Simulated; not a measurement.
## Lattice dynamics of GaP (model cell, started as rocksalt type)

How does GaP (model cell, started as rocksalt type) vibrate, and is this structure a minimum?

Main program and level: unnamed code; DFT PBEsol, scalar-relativistic, plane waves, PAW.

The structure was built from a prototype and need not be the compound's stable phase.

## Step 1: Set-up

It takes space group Fm-3m (No. 225, cubic). The conventional cell has a = 5.140 Å, b = 5.140 Å, c = 5.140 Å, α = 90.00°, β = 90.00°, γ = 90.00°. Ga has 6 P at 2.57 Å nearest. P has 6 Ga at 2.57 Å nearest. Farther neighbours are not listed.

Coordinates:

```cif
data_structure
_symmetry_space_group_name_H-M 'P 1'
_symmetry_Int_Tables_number 1
_cell_length_a 3.6345
_cell_length_b 3.6345
_cell_length_c 3.6345
_cell_angle_alpha 60.000
_cell_angle_beta 60.000
_cell_angle_gamma 60.000
_cell_volume 33.95
loop_
_atom_site_label
_atom_site_type_symbol
_atom_site_fract_x
_atom_site_fract_y
_atom_site_fract_z
_atom_site_occupancy
Ga1 Ga 0.00000 0.00000 0.00000 1
P2 P 0.50000 0.50000 0.50000 1
```

## Step 2: Bringing the structure to rest

Harmonic phonons are second derivatives at a point where the forces vanish, and they are wanted at zero stress, so atoms and cell are relaxed first.

File input.yaml:

```yaml
crystal:
  lattice:
    - [0.0, 2.57, 2.57]
    - [2.57, 0.0, 2.57]
    - [2.57, 2.57, 0.0]
  atoms:
    - { symbol: Ga, position: [0.0, 0.0, 0.0] }
    - { symbol: P, position: [0.5, 0.5, 0.5] }
kpoints:
  mp_grid: { grid: [12, 12, 12] }
hamiltonian:
  xc: pbesol
scf:
  occupations: { method: gaussian, width: 0.1 }
output:
  forces: true
  stress: true
  eigenvalues: true
relax:
  adjacent_minimum: "off"
  f_tol: 0.005
  max_steps: 80
  cell: { stress_tol: 0.05 }
```

Command:

```sh
> dft run input.yaml --threads 4 --pin off --max-ram 7168MiB --backend cpu --events-out ev --progress --plain --runs-dir out
```

Numbers of over 12 decimals in the logs are rounded to 6 here.

The log of the run:

```text
Engine: dft, aarch64-unknown-linux-gnu
Pseudopotentials: kind: paw
Pseudopotential: Ga, paw, valence charge 13, recommended cutoff 420 eV (normal), Ga.paw
Pseudopotential: P, paw, valence charge 5, recommended cutoff 420 eV (normal), P.paw
Functional definition: PBEsol
  exchange = pbesol_x
  correlation = pbesol_c
Crystal: 2 atoms, lattice volume = 33.949 Å³
Basis set: ecut = 420 eV, 645 PW (Γ), exchange–correlation on 50×50×50 points (8 copies of the dense FFT grid, shifted against one another)
Bands: 13, of which v1, the nominal top of the filled ones, is band 9 counted from 1 (8 counted from 0)
Symmetry: 48 space group operations
Space group: Fm-3m (ITA 225), of the structure as read, at distance tolerance 3.2e-5 Å
k-points: 72 of 1728
Non-local potential: Ga, projectors of the file, l = 0: 2, l = 1: 2, l = 2: 3, l = 3: 1
Non-local potential: P, projectors of the file, l = 0: 2, l = 1: 2, l = 2: 2
PAW form: soft (Blöchl's): semilocal exchange-correlation on the pseudo side does not see the compensation charge
PAW frozen core: Ga, regenerated for the run's functional, and the local potential with it (the file was generated under x = pbe(κ = 0.804, μ = 0.219515), c = pbe(β = 0.066725))
PAW frozen core: P, regenerated for the run's functional, and the local potential with it (the file was generated under x = pbe(κ = 0.804, μ = 0.219515), c = pbe(β = 0.066725))
PAW one-centre angular grid: Ga, 590 points (default); XC on 64 Gauss nodes
PAW one-centre angular grid: P, 110 points (default); XC on 64 Gauss nodes
Initial density: superposition of atomic densities (neutral atoms: chi_scale 0, normalization atom), corrected by the library's trained network
Initial wavefunctions: pseudopotential atomic-orbital guess
Functional: x = pbesol(κ = 0.804, μ = 0.123457), c = pbesol(β = 0.046)
SCF iter   1: F=—  HF=-4483.370713 eV  |F-HF|=—  |Δ(HF+E_count)|=         —  Δρ=6.62e-3  dr2=1.91e-2  ethr=1.77e-3  ⟨swp⟩=5.6  Hψ=5765  notcnv=0
preconditioner: auto → Kerker (q_TF=auto, 2.455 Å⁻¹)  [metal: Δε(μ)=0.023 eV  Ē_g=15.566 eV  σ=0.100 eV  W_gap=0.13  n_scr=14 (ndim 8)  ℏωp=27.0 eV  f_vac=0.000  D(μ)=1.12/eV (n_scr^D=8)]
SCF iter   2: F=—  HF=-4483.365475 eV  |F-HF|=—  |Δ(HF+E_count)|=   5.24e-3  Δρ=3.99e-3  dr2=6.02e-3  ethr=1.06e-4  ⟨swp⟩=1.1  Hψ=1521  notcnv=0
SCF iter   3: F=—  HF=-4483.364142 eV  |F-HF|=—  |Δ(HF+E_count)|=   1.33e-3  Δρ=1.65e-3  dr2=3.97e-4  ethr=3.35e-5  ⟨swp⟩=2.0  Hψ=1588  notcnv=0
SCF iter   4: F=—  HF=-4483.363702 eV  |F-HF|=—  |Δ(HF+E_count)|=   4.40e-4  Δρ=6.38e-4  dr2=6.26e-5  ethr=2.21e-6  ⟨swp⟩=2.2  Hψ=1449  notcnv=0
SCF iter   5: F=—  HF=-4483.363703 eV  |F-HF|=—  |Δ(HF+E_count)|=   1.40e-6  Δρ=2.11e-4  dr2=1.43e-5  ethr=3.48e-7  ⟨swp⟩=2.5  Hψ=1506  notcnv=0
SCF iter   6: F=—  HF=-4483.363700 eV  |F-HF|=—  |Δ(HF+E_count)|=   3.02e-6  Δρ=7.48e-5  dr2=1.60e-6  ethr=7.93e-8  ⟨swp⟩=2.1  Hψ=1365  notcnv=0
SCF iter   7: F=—  HF=-4483.363700 eV  |F-HF|=—  |Δ(HF+E_count)|=   1.91e-7  Δρ=3.02e-5  dr2=1.73e-7  ethr=8.87e-9  ⟨swp⟩=2.2  Hψ=1589  notcnv=0
SCF iter   8: F=-4483.363700 eV  HF=-4483.363700 eV  |F-HF|=2.78e-9  |Δ(HF+E_count)|=   1.12e-7  Δρ=2.62e-6  dr2=1.66e-9  ethr=5.56e-10  ⟨swp⟩=6.2  Hψ=4621  notcnv=0
SCF 1 converged in 8 iterations: F = -4483.363700 eV  dr2 = 1.66e-9
  greatest PAW one-centre occupation: 0.994 electrons in one spin orbital (limit 2), on the Ga atom at site 0 (counted from 0), in its partial waves of l = 2
relax step   1: F+E_penalty+E_count = -4483.36369979 eV  Δ(F+E_penalty+E_count) = +0.000e0 eV  max|allowed force component| = 2.120e-30 eV/Å  Δτ_max = 0.0000 Å  P = -2.709 GPa  Ω = 33.949 Å³  (8 SCF iters, dr2 threshold 1.00e-7 eV, accepted)
Crystal: 2 atoms, lattice volume = 33.077 Å³
Initial density: handed on by an earlier stage of this run
Initial wavefunctions: those handed on with the density
iter 1 solved again at ethr=2.56e-6 eV; its pass at ethr=3.10e-3 eV (dr2=4.61e-4 eV) is discarded
SCF iter   1: F=—  HF=-4483.372449 eV  |F-HF|=—  |Δ(HF+E_count)|=         —  Δρ=1.01e-3  dr2=4.63e-4  ethr=2.56e-6  ⟨swp⟩=2.0  Hψ=6564  notcnv=0
preconditioner: auto → none  [metal: Δε(μ)=0.017 eV  Ē_g=15.672 eV  σ=0.100 eV  W_gap=0.10  n_scr=8 (ndim 8)  ℏωp=27.4 eV  f_vac=0.000  D(μ)=1.31/eV (n_scr^D=14)]
SCF iter   2: F=—  HF=-4483.372342 eV  |F-HF|=—  |Δ(HF+E_count)|=   1.07e-4  Δρ=3.69e-4  dr2=3.56e-5  ethr=2.56e-6  ⟨swp⟩=2.0  Hψ=1242  notcnv=0
SCF iter   3: F=—  HF=-4483.372343 eV  |F-HF|=—  |Δ(HF+E_count)|=   8.15e-7  Δρ=2.01e-4  dr2=8.91e-6  ethr=1.98e-7  ⟨swp⟩=2.2  Hψ=1526  notcnv=0
SCF iter   4: F=—  HF=-4483.372345 eV  |F-HF|=—  |Δ(HF+E_count)|=   1.87e-6  Δρ=6.41e-5  dr2=8.79e-7  ethr=4.95e-8  ⟨swp⟩=2.0  Hψ=1324  notcnv=0
SCF iter   5: F=-4483.372345 eV  HF=-4483.372345 eV  |F-HF|=4.81e-9  |Δ(HF+E_count)|=   2.10e-7  Δρ=6.79e-6  dr2=8.07e-9  ethr=1.11e-9  ⟨swp⟩=6.6  Hψ=4671  notcnv=0
SCF 2 converged in 5 iterations: F = -4483.372345 eV  dr2 = 8.07e-9
relax step   2: F+E_penalty+E_count = -4483.37234484 eV  Δ(F+E_penalty+E_count) = -8.645e-3 eV  max|allowed force component| = 1.183e-30 eV/Å  Δτ_max = 0.0000 Å  P = -0.318 GPa  Ω = 33.077 Å³  energy of the carried Pulay correction = +2.481e-4 eV  (5 SCF iters, dr2 threshold 2.00e-7 eV, accepted)
Crystal: 2 atoms, lattice volume = 32.965 Å³
iter 1 solved again at ethr=4.79e-8 eV; its pass at ethr=3.10e-3 eV (dr2=8.62e-6 eV) is discarded
SCF iter   1: F=—  HF=-4483.372486 eV  |F-HF|=—  |Δ(HF+E_count)|=         —  Δρ=1.39e-4  dr2=8.73e-6  ethr=4.79e-8  ⟨swp⟩=2.6  Hψ=6186  notcnv=0
preconditioner: auto → none  [metal: Δε(μ)=0.016 eV  Ē_g=15.699 eV  σ=0.100 eV  W_gap=0.09  n_scr=8 (ndim 8)  ℏωp=27.4 eV  f_vac=0.000  D(μ)=1.29/eV (n_scr^D=14)]
SCF iter   2: F=—  HF=-4483.372484 eV  |F-HF|=—  |Δ(HF+E_count)|=   2.26e-6  Δρ=5.09e-5  dr2=6.61e-7  ethr=4.79e-8  ⟨swp⟩=2.0  Hψ=1193  notcnv=0
SCF iter   3: F=-4483.372484 eV  HF=-4483.372484 eV  |F-HF|=1.15e-8  |Δ(HF+E_count)|=   4.94e-8  Δρ=2.70e-5  dr2=1.63e-7  ethr=1.11e-9  ⟨swp⟩=6.3  Hψ=4600  notcnv=0
SCF 3 converged in 3 iterations: F = -4483.372484 eV  dr2 = 1.63e-7
relax step   3: F+E_penalty+E_count = -4483.37248386 eV  Δ(F+E_penalty+E_count) = -1.390e-4 eV  max|allowed force component| = 2.761e-30 eV/Å  Δτ_max = 0.0000 Å  P = +0.017 GPa  Ω = 32.965 Å³  energy of the carried Pulay correction = +2.807e-4 eV  (3 SCF iters, dr2 threshold 2.00e-7 eV, accepted)
Initial wavefunctions: pseudopotential atomic-orbital guess (no wavefunctions were taken with the density)
iter 1 solved again at ethr=9.21e-7 eV; its pass at ethr=3.10e-3 eV (dr2=1.66e-4 eV) is discarded
SCF iter   1: F=—  HF=-4483.372212 eV  |F-HF|=—  |Δ(HF+E_count)|=         —  Δρ=4.86e-5  dr2=3.81e-7  ethr=9.21e-7  ⟨swp⟩=2.5  Hψ=7990  notcnv=0
eigensolver tolerance schedule: the retry pair's looser diagonalisation over-reported the residual by 434.47 of it (diagonalisation noise at 0.15 of the residual, at the tolerance the schedule requests for it); recorded, not acted on — ethr = c·dr2/N_el stays at c = 1.0e-1
preconditioner: auto → none  [metal: Δε(μ)=0.016 eV  Ē_g=15.700 eV  σ=0.100 eV  W_gap=0.09  n_scr=8 (ndim 8)  ℏωp=27.4 eV  f_vac=0.000  D(μ)=1.29/eV (n_scr^D=14)]
SCF iter   2: F=—  HF=-4483.372208 eV  |F-HF|=—  |Δ(HF+E_count)|=   3.33e-6  Δρ=2.95e-5  dr2=1.31e-7  ethr=2.12e-9  ⟨swp⟩=2.1  Hψ=1583  notcnv=0
SCF iter   3: F=—  HF=-4483.372208 eV  |F-HF|=—  |Δ(HF+E_count)|=   4.15e-8  Δρ=4.87e-6  dr2=5.46e-9  ethr=7.28e-10  ⟨swp⟩=2.9  Hψ=1684  notcnv=0
SCF iter   4: F=—  HF=-4483.372208 eV  |F-HF|=—  |Δ(HF+E_count)|=   8.47e-9  Δρ=1.50e-6  dr2=6.29e-10  ethr=3.04e-11  ⟨swp⟩=2.0  Hψ=1617  notcnv=0
SCF iter   5: F=—  HF=-4483.372208 eV  |F-HF|=—  |Δ(HF+E_count)|=  2.37e-10  Δρ=3.76e-7  dr2=3.05e-11  ethr=3.49e-12  ⟨swp⟩=2.0  Hψ=1594  notcnv=0
SCF iter   6: F=-4483.372208 eV  HF=-4483.372208 eV  |F-HF|=9.09e-13  |Δ(HF+E_count)|=  1.27e-11  Δρ=5.82e-8  dr2=6.22e-13  ethr=1.00e-12  ⟨swp⟩=7.1  Hψ=4715  notcnv=0
SCF 4 converged in 6 iterations: F = -4483.372208 eV  dr2 = 6.22e-13
relax step   4: F+E_penalty+E_count = -4483.37220849 eV  Δ(F+E_penalty+E_count) = +2.754e-4 eV  max|allowed force component| = 8.957e-31 eV/Å  Δτ_max = 0.0000 Å  P = +0.014 GPa  Ω = 32.965 Å³  stress off target by 1.39e-2 GPa  SCF on the basis re-selected at this cell (its energy is not comparable with the rows above)  (6 SCF iters)
basis re-selected at this cell: Δ(F+E_penalty+E_count) = +2.754e-4 eV, ΔP = -0.003 GPa vs the last step (what re-selecting the basis moved, of the pressure what is left beyond the Pulay correction that the steps carried, after the strain that the cell walked since its last selection, with what the two solves' SCF thresholds leave and, on support functions, any second-order correction that the steps lacked; it is no m [...]
SCF converged after 6 iterations
Free energy (F): -4483.372208 eV
Harris-Foulkes:  -4483.372208 eV  (|F-HF|=9.09e-13)
Internal energy: -4483.365759 eV  (E = F + TS)
E sigma→0 (E₀):  -4483.368984 eV
Entropy (-TS):   -0.006450 eV (-3.225 meV/atom)
Fermi energy:    9.724414 eV
--- Per-component energies (eV) ---
  E_band       = -13.065388
  E_kinetic    = 186.177670
  E_local      = -1955.662016  (includes V_loc(G=0)·N_el)
  E_nonlocal   = 459.989369
  E_hartree    = 917.276637
  E_xc         = -129.960994
  E_vxc        = -119.393692  (∫ρ·V_xc dr)
  E_paw        = -2503.510214  (= ΣΔE_a)
  E_vpaw       = -418.729848  (= ΣTr[D̂ρ^β])
  E_aug_tail   = -0.000102  (compensation charges beyond the density's cutoff)
  E_ewald      = -1458.585183
  E_core_change = 0.909074  (= ΣΔE_core)
  E_smearing   = -0.006450  (= −TS)
  E_closure    = -0.000000  (closes the sum)
  Σ components = -4483.372208   (vs F -4483.372208, Δ=0.00e0)
--- Forces (eV/Å), atoms counted from 1 ---
  atom   1  Ga    -0.00000000     0.00000000     0.00000000
  atom   2  P      0.00000000    -0.00000000     0.00000000
  max |Σ_I F_I| component: 1.63e-30 eV/Å
--- Stress (GPa, compression-positive) ---
        0.013887      -0.000000      -0.000000
       -0.000000       0.013887      -0.000000
       -0.000000      -0.000000       0.013887
  P = ⅓ Tr σ = 0.0139 GPa (0.139 kbar)
--- Band table (eV; the first three rows and the last of 72) ---
  k-point 0: bands = [... 5 lower, -3.7833, 9.7654, 9.7654, 9.7654, 11.5917, 16.7527, 16.7527, 16.7527]
  k-point 1: bands = [... 5 lower, -3.6749, 8.7284, 9.7532, 9.7532, 12.3579, 16.4519, 16.7878, 16.7878]
  k-point 2: bands = [... 5 lower, -3.3511, 7.0410, 9.7345, 9.7345, 13.1172, 15.7807, 15.7807, 16.1201]
  k-point 71: bands = [... 5 lower, 0.6003, 3.9033, 4.8855, 4.8855, 12.4773, 14.4153, 17.2044, 17.2044]
--- Relaxed structure (3 steps of the walk, 3 accepted, 1 SCFs on fresh bases) ---
  F+E_penalty+E_count = -4483.37220849 eV   max|allowed force component| = 8.957e-31 eV/Å   (the final SCF, on the basis selected at the relaxed cell)
  cell:  # Å, volume = 32.9646 Å³
    - [0, 2.544912, 2.544912]
    - [2.544912, 0, 2.544912]
    - [2.544912, 2.544912, 0]
  atoms:
    - { symbol: Ga, position: [0, 0, 0] }
    - { symbol: P, position: [0.5, 0.5, 0.5] }
```

Run time: 2.3 s. Hardware: 4 threads of Arm Neoverse V2, shared host; peak memory 0.34 GiB.

The steps of the relaxation:

```tsv
step	energy less that of the first step (eV)	largest force component (eV/Å)	pressure (GPa)	volume (Å³)
1	0.0000	0.0000	-2.71	33.95
2	-0.0086	0.0000	-0.32	33.08
3	-0.0088	0.0000	0.02	32.96
4*	-0.0085	0.0000	0.01	32.96
```

Relaxation steps marked * repeat the geometry before them on a plane-wave basis chosen anew for their cell, so energy and pressure can jump there.

Forces are held to the 48 operations that the run works with; a distortion that breaks them can't arise in this run.

```tsv
conventional cell, symmetrised	before	after	change
a (Å)	5.140	5.090	-1.0 %
b (Å)	5.140	5.090	-1.0 %
c (Å)	5.140	5.090	-1.0 %
volume (Å³/atom)	16.97	16.48	-2.9 %
```

Final coordinates:

```cif
data_structure
_symmetry_space_group_name_H-M 'P 1'
_symmetry_Int_Tables_number 1
_cell_length_a 3.5990
_cell_length_b 3.5990
_cell_length_c 3.5990
_cell_angle_alpha 60.000
_cell_angle_beta 60.000
_cell_angle_gamma 60.000
_cell_volume 32.96
loop_
_atom_site_label
_atom_site_type_symbol
_atom_site_fract_x
_atom_site_fract_y
_atom_site_fract_z
_atom_site_occupancy
Ga1 Ga 0.00000 0.00000 0.00000 1
P2 P 0.50000 0.50000 0.50000 1
```

This step gave:

- pressure: 0.01389 GPa
- volume per atom: 16.48 Å³
- gap on the k-mesh: 0 eV

In this step the volume went from 16.97 to 16.48 Å³/atom.

## Step 3: Tight relaxation

Phonons need a cell at rest on their own settings, so the relaxation is repeated with tight tolerances on forces and stress, using the mesh and the filling of the phonon run that follows.

input.yaml, the sections that differ from step 2:

```yaml
crystal:
  lattice:
    - [0.0, 2.544912232, 2.544912232]
    - [2.544912232, 0.0, 2.544912232]
    - [2.544912232, 2.544912232, 0.0]
  atoms:
    - { symbol: Ga, position: [0.0, 0.0, 0.0] }
    - { symbol: P, position: [0.5, 0.5, 0.5] }
scf:
  occupations: { method: methfessel_paxton, width: 0.15 }
relax:
  adjacent_minimum: "off"
  f_tol: 0.001
  max_steps: 60
  cell: { stress_tol: 0.01 }
# kpoints, hamiltonian, output: as in step 2
```

The log of the run:

```text
[...]
Crystal: 2 atoms, lattice volume = 32.965 Å³
Basis set: ecut = 420 eV, 645 PW (Γ), exchange–correlation on 50×50×50 points (8 copies of the dense FFT grid, shifted against one another)
Bands: 13, of which v1, the nominal top of the filled ones, is band 9 counted from 1 (8 counted from 0)
Symmetry: 48 space group operations
[...]
k-points: 72 of 1728
[...]
k-point 71: bands = [... 5 lower, 0.5995, 3.9034, 4.8852, 4.8852, 12.4768, 14.4153, 17.2041, 17.2041]
--- Relaxed structure (1 steps of the walk, 1 accepted, 1 SCFs on fresh bases) ---
[...]
cell:  # Å, volume = 32.9646 Å³
    - [0.0, 2.544912232, 2.544912232]
    - [2.544912232, 0.0, 2.544912232]
    - [2.544912232, 2.544912232, 0.0]
  atoms:
    - { symbol: Ga, position: [0.0, 0.0, 0.0] }
    - { symbol: P, position: [0.5, 0.5, 0.5] }
[key lines of the parts left out:]
SCF converged after 6 iterations
Free energy (F): -4483.369160 eV
Fermi energy:    9.719395 eV
P = ⅓ Tr σ = -0.0018 GPa (-0.018 kbar)
```

It took 1.3 s on 4 threads; peak memory 0.33 GiB; 4.4 s of CPU time.

Little changed from the start: no atom moved by 0.005 Å and no cell edge by 0.1 %.

This step gave:

```yaml
pressure: -0.001774 GPa
```

The forces vanish by symmetry and the pressure is -0.002 GPa, within the tolerances set. The cell now holds 16.48 Å³/atom.

## Step 4: Modes at Γ

The zone centre comes first: it holds the modes that light can see, as far as symmetry allows. No field response is asked, since the mesh shows no gap.

Edit input.yaml of step 3 so:

```diff
@@ -15,9 +15,4 @@
 output:
-  forces: true
-  stress: true
   eigenvalues: true
-relax:
-  adjacent_minimum: "off"
-  f_tol: 0.001
-  max_steps: 60
-  cell: { stress_tol: 0.01 }
+phonons:
+  method: dfpt
```

The log of the run:

```text
[...]
Crystal: 2 atoms, lattice volume = 32.965 Å³
Basis set: ecut = 420 eV, 645 PW (Γ), exchange–correlation on 50×50×50 points (8 copies of the dense FFT grid, shifted against one another)
Bands: 13, of which v1, the nominal top of the filled ones, is band 9 counted from 1 (8 counted from 0)
Symmetry: 48 space group operations
k-points: 163 of 1728 (irreducible under 8 space group operations, time reversal used)
[...]
SCF iter   1: F=—  HF=-4483.376016 eV  |F-HF|=—  |Δ(HF+E_count)|=         —  Δρ=6.82e-3  dr2=1.85e-2  ethr=1.77e-3  ⟨swp⟩=5.3  Hψ=12885  notcnv=0
[...]
SCF iter   9: F=-4483.369160 eV  HF=-4483.369160 eV  |F-HF|=5.46e-12  |Δ(HF+E_count)|=  2.15e-10  S|Δr|=    0.00e0  Δρ=1.37e-7  dr2=3.32e-12  ethr=1.00e-12  ⟨swp⟩=7.1  Hψ=14242  notcnv=0
SCF 1 converged in 9 iterations: F = -4483.369160 eV  dr2 = 3.32e-12
[...]
DFPT response loops at Γ: preconditioner auto → Kerker (q_TF=auto, 2.467 Å⁻¹) (partly filled bands, converged f_vac=0.000); β = 1.00, the filter's whole step (`scf.mixing.beta` (0.50) is not read by the response loops under this deck's `scf.mixing.preconditioner`; to damp them name `kerker` or `kerker_dos`, under which they read `scf.mixing.beta`, and type it under 1.00, their step now; both keys bind the ground state too); Broyden in place of MSR1
SCF converged after 9 iterations
[...]
Free energy (F): -4483.369160 eV
[...]
Internal energy: -4483.368406 eV  (E = F + TS)
E sigma→0 (E₀):  -4483.368972 eV
Entropy (-TS):   -0.000754 eV (-0.377 meV/atom)
Fermi energy:    9.719396 eV
[...]
--- Band table (eV; the first three rows and the last of 163) ---
  k-point 0: bands = [... 5 lower, -3.7837, 9.7648, 9.7648, 9.7648, 11.5913, 16.7525, 16.7525, 16.7525]
  k-point 1: bands = [... 5 lower, -3.6753, 8.7279, 9.7525, 9.7525, 12.3575, 16.4517, 16.7876, 16.7876]
  k-point 2: bands = [... 5 lower, -3.3515, 7.0406, 9.7339, 9.7339, 13.1168, 15.7806, 15.7806, 16.1197]
  k-point 162: bands = [... 5 lower, 0.5995, 3.9034, 4.8852, 4.8852, 12.4768, 14.4153, 17.2041, 17.2041]
--- Phonons (Γ-DFPT): 2 representative perturbations + reference, on 163 of 1728 k-points (Σ response iterations 6) ---
  k mesh reduced under 8 symmetry operations, with k and −k counted as one. Each operation leaves every solved perturbation unchanged. A smaller set is not used because it would not reduce the number of displacements times k-points to solve
  ASR residual: 4.946e-5 → 0.000e0 eV/Å²; symmetrization residual: 7.964e-7 eV/Å²
  ASR residual per site (eV/Å²): 3.21e-5 4.95e-5
  Γ frequencies (cm⁻¹): 0.00 0.00 0.00 170.39 170.39 170.39
  non-analytic LO–TO correction: not included (Born effective charges unavailable; polar crystals: no LO–TO splitting at Γ)
```

The job ended after 5.4 s (4 threads; peak memory 0.51 GiB; 19 s of CPU time).

Reading the cycles: dr2 is the Hartree energy of the density residual (eV), the measure of convergence; HF is the Harris–Foulkes estimate of the energy, which meets the free energy F at convergence.

This step gave:

```yaml
sum_rule_residual_before_enforcement: 4.95e-5 eV/Å²
point_group: m-3m
highest_optical_mode_at_the_zone_centre_no_lo_to_term: 170.4 cm⁻¹
lowest_optical_zone_centre_mode: 170.4 cm⁻¹
```

Patterns of degenerate modes are one choice out of their space. Modes at Γ, with each element's share of the kinetic energy:

```tsv
mode	frequency (cm⁻¹)	symmetry	Ga %	P %
1	0.0	acoustic	69	31
2	0.0	acoustic	69	31
3	0.0	acoustic	69	31
4	170.4	T1u	31	69
5	170.4	T1u	31	69
6	170.4	T1u	31	69
```

Displacements in mode 5 (170.4 cm⁻¹), the largest set to 1:
```
Ga1  0.00  0.00 -0.44
P2   0.00  0.00  1.00
```

Before it was imposed, the acoustic sum rule was missed by 4.9e-5 eV/Å². Small misses are needed for a sound result but don't prove that mesh and cutoff are converged. The lowest optical mode is real, 170 cm⁻¹.

(Continued in part 2 of 2.)

[Logs are printed without paths, hosts, clocks, repeated set-up lines and the standing remarks that a program may print on its own settings, such as how far it seeks lower states.]

[Hosts, paths, dates, database ids (printed as entryN), source tags and the programs' standing remarks are cut or masked in the printed files.]
